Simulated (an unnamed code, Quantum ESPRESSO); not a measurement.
# Mo(110) under a row of overlayers, part 4 of 7

Which overlayers raise and which lower the work function of Mo(110), and does electronegativity predict it?

Quantum ESPRESSO 7.5; plane-wave DFT, PBE, GBRV ultrasoft pseudopotentials; geometry by the unnamed code with PAW datasets.

So far. Step 5 (Relaxation with the unnamed code, Cu overlayer): The relaxation lowers the energy by 32 meV an atom. Held were the atoms numbered 1, 2 and 3; the forces quoted are those on the free ones. Step 6 (Self-consistent run, Cu overlayer): The message is a late symptom: the SCF loop had diverged, with an estimated accuracy of 3.06e+04 Ry in its last cycle.

## Step 7: Relaxation with the unnamed code, Au overlayer

Level of this step: plane-wave DFT, PBE, unnamed-code PAW (unnamed code).

System of this step: Mo(110), 5 layers, one monolayer of Au on longbridge sites. The cell holds 6 atoms: 5 Mo and 1 Au. Its edges and angles: a = 2.728 Å, b = 2.728 Å, c = 27.910 Å, α = 90.0°, β = 90.0°, γ = 70.5°. It derives from Mo. Vacuum lies along c.

File input.yaml:

```yaml
crystal:
  lattice:
    - [2.2273863607, -1.575, 0.0]
    - [2.2273863607, 1.575, 0.0]
    - [0.0, 0.0, 27.909545443]
  atoms:
    - { symbol: Mo, position: [0.0, 0.0, 0.2973892935] }
    - { symbol: Mo, position: [0.5, 0.5, 0.3771966255] }
    - { symbol: Mo, position: [0.0, 0.0, 0.4570039576] }
    - { symbol: Mo, position: [0.5, 0.5, 0.5368112896] }
    - { symbol: Mo, position: [0.0, 0.0, 0.6166186217] }
    - { symbol: Au, position: [0.5, 0.5, 0.7038658614] }
kpoints:
  mp_grid: { grid: [10, 10, 1] }
hamiltonian:
  xc: pbe
scf:
  occupations: { method: fermi_dirac, width: 0.1 }
  convergence: { dr2_threshold: 1.0e-08 }
efield:
  axis: 3
  dipole_correction: true
  ramp_position: 0.97
  ramp_width: 0.04
relax:
  f_tol: 0.01
  constraints: [{ sites: [0, 1, 2] }]
output:
  write_potential: true
  write_density: true
  volumetric_format: npy
```

The run is started by

```
$ dft run input.yaml --threads 4 --pin off --max-ram 8192MiB --backend cpu --events-out ev --progress --plain --runs-dir out
```

Numbers of over 12 decimals in the logs are rounded to 6 here.

Log:

```text
[...]
Crystal: 6 atoms, lattice volume = 195.821 Å³
Basis set: ecut = 420 eV, 3911 PW (Γ), exchange–correlation on 40×40×384 points (8 copies of the dense FFT grid, shifted against one another)
Bands: 54, of which v1, the nominal top of the filled ones, is band 45 counted from 1 (44 counted from 0)
Symmetry: 4 space group operations
[...]
F+E_penalty+E_count = -37927.58689264 eV   max|allowed force component| = 7.009e-3 eV/Å
  atoms:
    - { symbol: Mo, position: [0.0, 0.0, 0.297389] }
    - { symbol: Mo, position: [0.5, 0.5, 0.377197] }
    - { symbol: Mo, position: [0.0, 0.0, 0.457004] }
    - { symbol: Mo, position: [0.5, 0.5, 0.537661] }
[...]
- { symbol: Au, position: [0.5, 0.5, 0.701771] }
[key lines of the parts left out:]
SCF converged after 7 iterations
Free energy (F): -37927.586893 eV
Fermi energy:    7.827515 eV
Dipole field:    D = -0.008755 V/Å  (p = -0.009474 e·Å, saw-weighted, corrected)
Work function:   Φ+ = 4.9086 eV   Φ− = 4.6643 eV
```

It took 27 s on 4 threads of Arm Neoverse V2, shared host; peak memory 0.67 GiB; 1.7 min of CPU time.

Relaxation path:

```
step  energy less that of the first step (eV)  largest force component (eV/Å)
   1                                   0.0000                          0.4808
   2                                   0.0230                          0.6845
   3                                  -0.0128                          0.0505
   4                                  -0.0130                          0.0070
```

Relaxation step 2 was tried and not accepted.

Forces are held to the 4 operations that the run works with; a distortion that breaks them can't arise in this run.

The atoms that moved most (Å):

```
atom     dx     dy      dz  length
 Au6  0.000  0.000  -0.058   0.058
 Mo5  0.000  0.000  -0.029   0.029
 Mo4  0.000  0.000   0.024   0.024
```

The relaxation lowers the energy by 2 meV an atom. Held were the atoms numbered 1, 2 and 3; the forces quoted are those on the free ones.

Numbers from this step:

| Item | Value |
| --- | --- |
| free energy | -37927.5869 eV |
| energy at zero smearing | -37927.5067 eV |
| smearing term TS | 0.1603 eV |
| Fermi energy | 7.828 eV |
| work function of the upper face | 4.909 eV |
| work function of the lower face | 4.664 eV |
| dipole along the normal | -0.009474 e·Å |

## Step 8: Self-consistent run, Au overlayer

Level of this step: plane-wave DFT, PBE, GBRV ultrasoft pseudopotentials (Quantum ESPRESSO 7.5).

File Au.esm.in:

```
&control
  prefix = 'Au.esm'
  outdir = './out'
  pseudo_dir = './pseudo'
  calculation = 'scf'
  tprnfor = .true.
/
&system
  ibrav = 0
  nat = 6
  ntyp = 2
  ecutwfc = 40
  ecutrho = 200
  occupations = 'smearing'
  smearing = 'mv'
  degauss = 0.02
  assume_isolated = 'esm'
  esm_bc = 'bc1'
/
&electrons
  conv_thr = 1e-07
  mixing_beta = 0.4
  electron_maxstep = 120
  mixing_mode = 'local-TF'
/
ATOMIC_SPECIES
  Mo  95.9500  mo_pbe_v1.uspp.F.UPF
  Au  196.9666  au_pbe_v1.uspp.F.UPF
CELL_PARAMETERS angstrom
  2.22738636070000 -1.57500000000000 0.00000000000000
  2.22738636070000 1.57500000000000 0.00000000000000
  0.00000000000000 0.00000000000000 27.90954544300000
ATOMIC_POSITIONS crystal
  Mo  0.000000000000 0.000000000000 -0.202190930262
  Mo  0.500000000000 0.500000000000 -0.122383598262
  Mo  0.000000000000 0.000000000000 -0.042576266162
  Mo  0.500000000000 0.500000000000 0.038080765221
  Mo  -0.000000000000 -0.000000000000 0.115994992700
  Au  0.500000000000 0.500000000000 0.202190930262
K_POINTS automatic
  10 10 1 0 0 0
```

The run is started by

```
$ OMP_NUM_THREADS=1 mpirun -n 4 pw.x -nk 4 -in Au.esm.in > Au.esm.out
```

Log:

```text
[banner, memory and clock lines left out]
Program PWSCF v.7.5 starts

          URL

     Message from routine setup:
     using ibrav=0 with symmetry is DISCOURAGED, use correct ibrav instead

     G-vector sticks info

     bravais-lattice index     =            0
     lattice parameter (alat)  =       5.1551  a.u.
     unit-cell volume          =    1321.4644 (a.u.)^3
     number of atoms/cell      =            6
     number of atomic types    =            2
     number of electrons       =        81.00
     number of Kohn-Sham states=           49
     kinetic-energy cutoff     =      40.0000  Ry
     charge density cutoff     =     200.0000  Ry
     scf convergence threshold =      1.0E-07
     mixing beta               =       0.4000
     number of iterations used =            8  local-TF  mixing
     Exchange-correlation= SLA  PW   PBE  PBE
                           (   1   4   3   4   0   0   0)

     Effective Screening Medium Method
     Boundary Conditions: Vacuum-Slab-Vacuum
     total charge in unit cell        =   0.0000
     grid points for fit at edges     =        4

     celldm(1)=   5.155135  celldm(2)=   0.000000  celldm(3)=   0.000000
     celldm(4)=   0.000000  celldm(5)=   0.000000  celldm(6)=   0.000000

     crystal axes: (cart. coord. in units of alat)
               a(1) = (   0.816497  -0.577350   0.000000 )
               a(2) = (   0.816497   0.577350   0.000000 )
               a(3) = (   0.000000   0.000000  10.230847 )

     reciprocal axes: (cart. coord. in units 2 pi/alat)
               b(1) = (  0.612372 -0.866025  0.000000 )
               b(2) = (  0.612372  0.866025 -0.000000 )
               b(3) = ( -0.000000  0.000000  0.097744 )

     PseudoPot. # 1 for Mo read from file:
     ./pseudo/mo_pbe_v1.uspp.F.UPF
     Pseudo is Ultrasoft + core correction, Zval = 14.0
     Generated by new atomic code, or converted to UPF format
     Using radial grid of  889 points,  6 beta functions with:
                l(1) =   0
                l(2) =   0
                l(3) =   1
                l(4) =   1
                l(5) =   2
                l(6) =   2
     Q(r) pseudized with  6 coefficients,  rinner =    1.000   1.000   1.000
                                                       1.000   1.000

     PseudoPot. # 2 for Au read from file:
     ./pseudo/au_pbe_v1.uspp.F.UPF
     Pseudo is Ultrasoft + core correction, Zval = 11.0
     Generated by new atomic code, or converted to UPF format
     Using radial grid of  985 points,  7 beta functions with:
                l(1) =   0
                l(2) =   0
                l(3) =   1
                l(4) =   1
                l(5) =   2
                l(6) =   2
                l(7) =   3
     Q(r) pseudized with  6 coefficients,  rinner =    1.900   1.900   1.900
                                                       1.900   1.900   1.900
                                                       1.900

     atomic species   valence    mass     pseudopotential
     Mo               14.00    95.95000     Mo( 1.00)
     Au               11.00   196.96660     Au( 1.00)

      4 Sym. Ops. (no inversion) found

   Cartesian axes

     site n.     atom                  positions (alat units)
         1        Mo     tau(   1) = (   0.0000000   0.0000000  -2.0685844  )
         2        Mo     tau(   2) = (   0.8164966   0.0000000  -1.2520878  )
         3        Mo     tau(   3) = (   0.0000000   0.0000000  -0.4355913  )
         4        Mo     tau(   4) = (   0.8164966   0.0000000   0.3895985  )
         5        Mo     tau(   5) = (   0.0000000   0.0000000   1.1867270  )
         6        Au     tau(   6) = (   0.8164966   0.0000000   2.0685844  )

     number of k points=    31  Marzari-Vanderbilt smearing, width (Ry)=  0.0200
                       cart. coord. in units 2pi/alat
        k(    1) = (   0.0000000   0.0000000   0.0000000), wk =   0.0200000
        k(    2) = (   0.0612372   0.0866025   0.0000000), wk =   0.0800000
        k(    3) = (   0.1224745   0.1732051   0.0000000), wk =   0.0800000
        k(    4) = (   0.1837117   0.2598076   0.0000000), wk =   0.0800000
        k(    5) = (   0.2449490   0.3464102   0.0000000), wk =   0.0800000
        k(    6) = (  -0.3061862  -0.4330127   0.0000000), wk =   0.0400000
        k(    7) = (   0.1224745  -0.0000000   0.0000000), wk =   0.0400000
        k(    8) = (   0.1837117   0.0866025   0.0000000), wk =   0.0800000
        k(    9) = (   0.2449490   0.1732051   0.0000000), wk =   0.0800000
        k(   10) = (   0.3061862   0.2598076   0.0000000), wk =   0.0800000
        k(   11) = (  -0.2449490  -0.5196152   0.0000000), wk =   0.0800000
        k(   12) = (  -0.1837117  -0.4330127   0.0000000), wk =   0.0800000
        k(   13) = (  -0.1224745  -0.3464102   0.0000000), wk =   0.0800000
        k(   14) = (  -0.0612372  -0.2598076   0.0000000), wk =   0.0800000
        k(   15) = (   0.0000000  -0.1732051   0.0000000), wk =   0.0400000
        k(   16) = (   0.2449490  -0.0000000   0.0000000), wk =   0.0400000
        k(   17) = (   0.3061862   0.0866025   0.0000000), wk =   0.0800000
        k(   18) = (   0.3674235   0.1732051   0.0000000), wk =   0.0800000
        k(   19) = (  -0.1837117  -0.6062178   0.0000000), wk =   0.0800000
        k(   20) = (  -0.1224745  -0.5196152   0.0000000), wk =   0.0800000
        k(   21) = (  -0.0612372  -0.4330127   0.0000000), wk =   0.0800000
        k(   22) = (   0.0000000  -0.3464102   0.0000000), wk =   0.0400000
        k(   23) = (   0.3674235   0.0000000   0.0000000), wk =   0.0400000
        k(   24) = (   0.4286607   0.0866025   0.0000000), wk =   0.0800000
        k(   25) = (  -0.1224745  -0.6928203   0.0000000), wk =   0.0800000
        k(   26) = (  -0.0612372  -0.6062178   0.0000000), wk =   0.0800000
        k(   27) = (  -0.0000000  -0.5196152   0.0000000), wk =   0.0400000
        k(   28) = (   0.4898979  -0.0000000   0.0000000), wk =   0.0400000
        k(   29) = (  -0.0612372  -0.7794229   0.0000000), wk =   0.0800000
        k(   30) = (   0.0000000  -0.6928203   0.0000000), wk =   0.0400000
        k(   31) = (  -0.6123724   0.0000000   0.0000000), wk =   0.0200000

     Dense  grid:    63255 G-vectors     FFT dimensions: (  24,  24, 240)

     Smooth grid:    45091 G-vectors     FFT dimensions: (  24,  24, 216)

     Check: negative core charge=   -0.000005

     Initial potential from superposition of free atoms

     starting charge      80.9946, renormalised to      81.0000

     negative rho (up, down):  3.650E-03 0.000E+00
     Starting wfcs are   74 randomized atomic wfcs

[...]
k =-0.1225-0.5196 0.0000 (  5651 PWs)   bands (ev):

   -65.9282 -65.8927 -65.8713 -65.7980 -65.6857 -40.6569 -40.6213 -40.5577
   -40.4292 -40.2984 -40.0780 -40.0362 -40.0296 -39.9848 -39.8924 -39.7939
   -39.7190 -39.6355 -39.6017 -39.5519 -10.4259 -10.1445  -9.3933  -9.0780
    -9.0134  -8.6750  -8.6461  -8.4640  -8.3423  -7.9403  -7.8635  -7.6731
    -7.5145  -7.0691  -6.7890  -6.3922  -6.3681  -6.1722  -5.3586  -5.2477
    -4.8852  -4.6620  -3.9891  -3.3910  -3.0408  -2.8976  -2.5924  -2.4935
    -2.1466

          k =-0.0612-0.4330 0.0000 (  5674 PWs)   bands (ev):

   -65.9553 -65.9196 -65.8970 -65.8241 -65.7117 -40.5520 -40.5223 -40.4043
   -40.3058 -40.1583 -40.0627 -40.0144 -39.9623 -39.9574 -39.8653 -39.7858
   -39.7308 -39.6350 -39.6111 -39.5574 -10.3840  -9.9576  -9.2952  -8.8719
    -8.8502  -8.8041  -8.7143  -8.3752  -8.0100  -7.9024  -7.8749  -7.6548
    -7.4278  -7.0807  -6.6773  -6.4982  -6.4258  -6.3614  -6.0438  -5.6059
    -5.2417  -4.7869  -4.3552  -3.7551  -3.3849  -2.9769  -2.6362  -2.5717
    -2.4460

          k = 0.0000-0.3464 0.0000 (  5678 PWs)   bands (ev):

   -66.0094 -65.9648 -65.9228 -65.8491 -65.7453 -40.4769 -40.4685 -40.3337
   -40.2522 -39.9717 -39.9382 -39.9109 -39.8855 -39.8229 -39.7544 -39.7397
   -39.6468 -39.6043 -39.5784 -39.5370 -10.5578 -10.1190  -9.5740  -9.2538
    -9.0919  -8.8245  -8.4912  -8.2210  -7.9222  -7.8424  -7.6783  -7.5790
    -7.5361  -7.0330  -7.0207  -6.9833  -6.8718  -6.5605  -6.2426  -6.1387
    -5.5349  -5.3938  -4.5625  -4.2757  -3.6042  -3.1282  -2.8860  -2.5876
    -2.5415

          k = 0.3674 0.0000 0.0000 (  5596 PWs)   bands (ev):

   -65.9933 -65.9322 -65.8558 -65.7694 -65.6860 -40.4663 -40.3713 -40.3358
   -40.3042 -40.1789 -40.1319 -40.0864 -40.0609 -39.9701 -39.9077 -39.8832
   -39.7162 -39.6472 -39.6419 -39.4841 -10.7649  -9.9781  -9.5877  -9.3261
    -9.0893  -8.8156  -8.7582  -8.6864  -8.5050  -8.3232  -8.2978  -7.9420
    -7.6893  -7.2656  -7.1435  -6.4855  -6.3460  -5.2208  -5.0582  -4.8675
    -4.7336  -4.5700  -4.4753  -4.0842  -3.9907  -3.8182  -3.6270  -3.3512
    -3.0733

          k = 0.4287 0.0866 0.0000 (  5650 PWs)   bands (ev):

   -65.9548 -65.8974 -65.8288 -65.7460 -65.6584 -40.5555 -40.4992 -40.4517
   -40.4080 -40.3024 -40.2071 -40.1629 -40.0831 -40.0756 -39.9444 -39.8793
   -39.7660 -39.6994 -39.6211 -39.4987 -10.7309 -10.1604  -9.5319  -9.3658
    -9.2520  -9.1469  -8.9169  -8.7784  -8.6685  -8.3514  -8.2668  -7.8816
    -7.6218  -7.4076  -6.8734  -6.2949  -6.0349  -5.3378  -4.8598  -4.7306
    -4.4694  -4.3452  -4.2604  -3.7982  -3.6745  -3.0155  -2.6997  -2.3569
    -2.3153

          k =-0.1225-0.6928 0.0000 (  5666 PWs)   bands (ev):

   -65.9240 -65.8735 -65.8192 -65.7419 -65.6462 -40.6356 -40.5917 -40.5494
   -40.4479 -40.3389 -40.2216 -40.2016 -40.1567 -40.0752 -39.9935 -39.8881
   -39.7684 -39.7241 -39.6004 -39.5489 -10.5301 -10.1938  -9.4115  -9.2547
    -9.2089  -9.1110  -8.8418  -8.6949  -8.5568  -8.3344  -8.3217  -7.8399
    -7.7503  -7.6106  -7.0182  -6.3478  -5.9895  -5.0773  -4.9574  -4.7872
    -4.2810  -4.1916  -3.7974  -3.6914  -3.3124  -3.1039  -2.4452  -2.1966
    -1.7570

          k =-0.0612-0.6062 0.0000 (  5665 PWs)   bands (ev):

   -65.9108 -65.8689 -65.8332 -65.7598 -65.6542 -40.5675 -40.5490 -40.5254
   -40.4137 -40.3274 -40.2474 -40.2267 -40.1496 -40.1155 -40.0027 -39.9223
   -39.7766 -39.6933 -39.6214 -39.6039 -10.2016  -9.9708  -9.4268  -9.0223
    -8.9897  -8.7701  -8.5871  -8.5623  -8.3881  -8.3129  -8.1440  -7.7216
    -7.5942  -7.3915  -7.0829  -6.6101  -6.4096  -5.7325  -5.0006  -4.9176
    -4.7017  -4.1512  -3.5943  -3.1961  -2.9756  -2.9115  -2.4637  -2.3681
    -1.7656

          k =-0.0000-0.5196 0.0000 (  5660 PWs)   bands (ev):

   -65.9206 -65.8856 -65.8655 -65.7920 -65.6793 -40.5177 -40.4876 -40.3678
   -40.3518 -40.2739 -40.2488 -40.1661 -40.0639 -40.0489 -39.9518 -39.9384
   -39.7525 -39.7211 -39.6339 -39.6124 -10.0025  -9.6097  -9.3895  -9.0050
    -8.9999  -8.4881  -8.4700  -8.3555  -8.3299  -8.0393  -8.0014  -7.5592
    -7.4514  -7.0678  -7.0173  -6.5544  -6.2860  -6.1416  -5.5260  -5.3818
    -5.2978  -4.4540  -3.7235  -3.5529  -2.9835  -2.9296  -2.6138  -2.5730
    -2.5114

          k = 0.4899-0.0000 0.0000 (  5644 PWs)   bands (ev):

   -65.9290 -65.8713 -65.8020 -65.7188 -65.6319 -40.6937 -40.6023 -40.4693
   -40.3714 -40.3218 -40.3039 -40.2351 -40.1827 -40.1599 -39.9994 -39.8833
   -39.8287 -39.7607 -39.6279 -39.4821 -11.0791 -10.3722  -9.8849  -9.7986
    -9.6438  -9.4548  -9.2827  -8.9387  -8.8858  -8.7048  -7.8628  -7.6882
    -7.5617  -6.7291  -6.5997  -6.5230  -5.4913  -5.1479  -4.4454  -4.2076
    -3.8991  -3.4476  -3.3788  -3.3500  -2.5863  -2.2645  -2.0799  -1.9978
    -1.4323

          k =-0.0612-0.7794 0.0000 (  5676 PWs)   bands (ev):

   -65.9099 -65.8551 -65.7917 -65.7110 -65.6208 -40.7549 -40.6583 -40.5207
   -40.4084 -40.3584 -40.3169 -40.2808 -40.2262 -40.1599 -40.0274 -39.9154
   -39.8239 -39.7828 -39.6139 -39.5005 -11.0648 -10.4246  -9.8659  -9.7522
    -9.7479  -9.4420  -9.2732  -9.0757  -8.9310  -8.6834  -7.8914  -7.7970
    -7.6208  -7.0648  -6.7222  -6.0565  -5.6574  -4.5507  -4.4896  -3.8799
    -3.6156  -3.5299  -3.2224  -3.1443  -2.2948  -2.0944  -1.8145  -1.4285
    -1.2522

          k = 0.0000-0.6928 0.0000 (  5686 PWs)   bands (ev):

   -65.9037 -65.8544 -65.8029 -65.7264 -65.6294 -40.6869 -40.5906 -40.4500
   -40.4303 -40.3974 -40.3253 -40.2449 -40.2296 -40.2262 -40.0333 -39.9558
   -39.8262 -39.7319 -39.6029 -39.5566 -10.7021 -10.2365  -9.5121  -9.4635
    -9.3298  -9.2607  -8.9839  -8.7861  -8.7623  -8.2632  -7.9622  -7.8577
    -7.7751  -7.3611  -7.2951  -6.3044  -6.1630  -5.2120  -4.4047  -4.0404
    -4.0010  -3.1601  -3.1000  -2.9672  -2.5710  -2.3028  -2.1421  -2.0576
    -2.0300

          k =-0.6124 0.0000 0.0000 (  5670 PWs)   bands (ev):

   -65.9043 -65.8479 -65.7813 -65.6993 -65.6111 -40.8145 -40.7117 -40.5593
   -40.4256 -40.3509 -40.3349 -40.3140 -40.2286 -40.1419 -40.0432 -39.8711
   -39.8697 -39.8035 -39.6217 -39.4813 -11.2672 -10.5414 -10.1105  -9.9968
    -9.9147  -9.6639  -9.5401  -9.0510  -9.0357  -8.9524  -7.8392  -7.7553
    -7.5850  -6.8358  -6.1275  -6.0021  -5.2489  -4.3651  -4.3106  -4.2251
    -3.4964  -3.3494  -3.1277  -2.8816  -1.6913  -1.6739  -1.1407  -0.8359
    -0.6693

     the Fermi energy is    -4.8123 ev

!    total energy              =    -811.54133863 Ry
     estimated scf accuracy    <       0.00000005 Ry
     smearing contrib. (-TS)   =      -0.00115983 Ry
     internal energy E=F+TS    =    -811.54017880 Ry

     The total energy is F=E-TS. E is the sum of the following terms:
     one-electron contribution =   26959.47541530 Ry
     hartree contribution      =  -13497.69119255 Ry
     xc contribution           =    -158.86255043 Ry
     ewald contribution        =  -14114.46185111 Ry

     convergence has been achieved in  30 iterations

     negative rho (up, down):  3.691E-03 0.000E+00

     Forces acting on atoms (cartesian axes, Ry/au):

     atom    1 type  1   force =     0.00000000    0.00000000    0.02152744
     atom    2 type  1   force =     0.00000000    0.00000000   -0.02580909
     atom    3 type  1   force =     0.00000000    0.00000000    0.00485922
     atom    4 type  1   force =     0.00000000    0.00000000    0.00041773
     atom    5 type  1   force =     0.00000000    0.00000000   -0.00103392
     atom    6 type  2   force =     0.00000000    0.00000000   -0.00052521

     Total force =     0.033980     Total SCF correction =     0.001299

     XML data file, charge density, pseudopotentials, collected wavefunctions

Note: The following floating-point exceptions are signalling: IEEE_DIVIDE_BY_ZERO IEEE_UNDERFLOW_FLAG
Note: The following floating-point exceptions are signalling: IEEE_DIVIDE_BY_ZERO IEEE_UNDERFLOW_FLAG
Note: The following floating-point exceptions are signalling: IEEE_DIVIDE_BY_ZERO IEEE_UNDERFLOW_FLAG
Note: The following floating-point exceptions are signalling: IEEE_DIVIDE_BY_ZERO IEEE_UNDERFLOW_FLAG
```

Numbers from this step:

| Quantity | Value |
| --- | --- |
| free energy | -11041.5824 eV |
| Fermi energy | -4.812 eV |
| vacuum line at the lower end of the cell, over the Fermi level | 4.696 eV |
| vacuum line at the upper end of the cell, over the Fermi level | 4.929 eV |

The potential energy, planar mean oscillates, so the rows of the table below give means over windows of 2.27 Å about each position, cut where the curve ends. Its maxima inside the range that stand out by 2 % of the span (Å: eV): -4.5: -2.11, -2.3: -2.27, -0.1: -2.13, 2.2: -2.73, 4.5: -0.448. Its minima: -5.7: -34.0, -3.4: -34.5, -1.2: -34.6, 1.1: -34.6, 3.3: -34.4, 5.2: -3.08.

Electrostatic potential energy of an electron; zero at the Fermi level. The potential energy, planar mean by z; means over each step:

z (Å), potential energy, planar mean (eV) and a bar from the least value:
```
   -12.81        4.7 ##############################
   -10.54        4.7 ##############################
    -8.28        4.3 #############################
    -6.01      -14.7 ##
    -3.74      -16.0 
    -1.47      -16.1 
     0.80      -16.0 
     3.07      -16.0 
     5.34       -2.1 ####################
     7.61        3.9 #############################
     9.88        4.9 ##############################
    12.15        4.9 ##############################
```

The covered face stands at 4.93 eV against 4.57 eV when clean.

Inside the slab this potential holds the local part of the pseudopotentials, which can be repulsive at the nuclei; only its value in the vacuum has a meaning of its own.

(Continued in part 5 of 7.)

[Logs are printed without paths, hosts, clocks, repeated set-up lines and the standing remarks that a program may print on its own settings, such as how far it seeks lower states.]

[Hosts, paths, dates, database ids (printed as entryN), source tags and the programs' standing remarks are cut or masked in the printed files.]

[Maps of the electrostatic potential energy from the unnamed code leave out the sawtooth potential of an applied field or a dipole correction, so their vacuum need not be flat; planar profiles and work functions include it.]
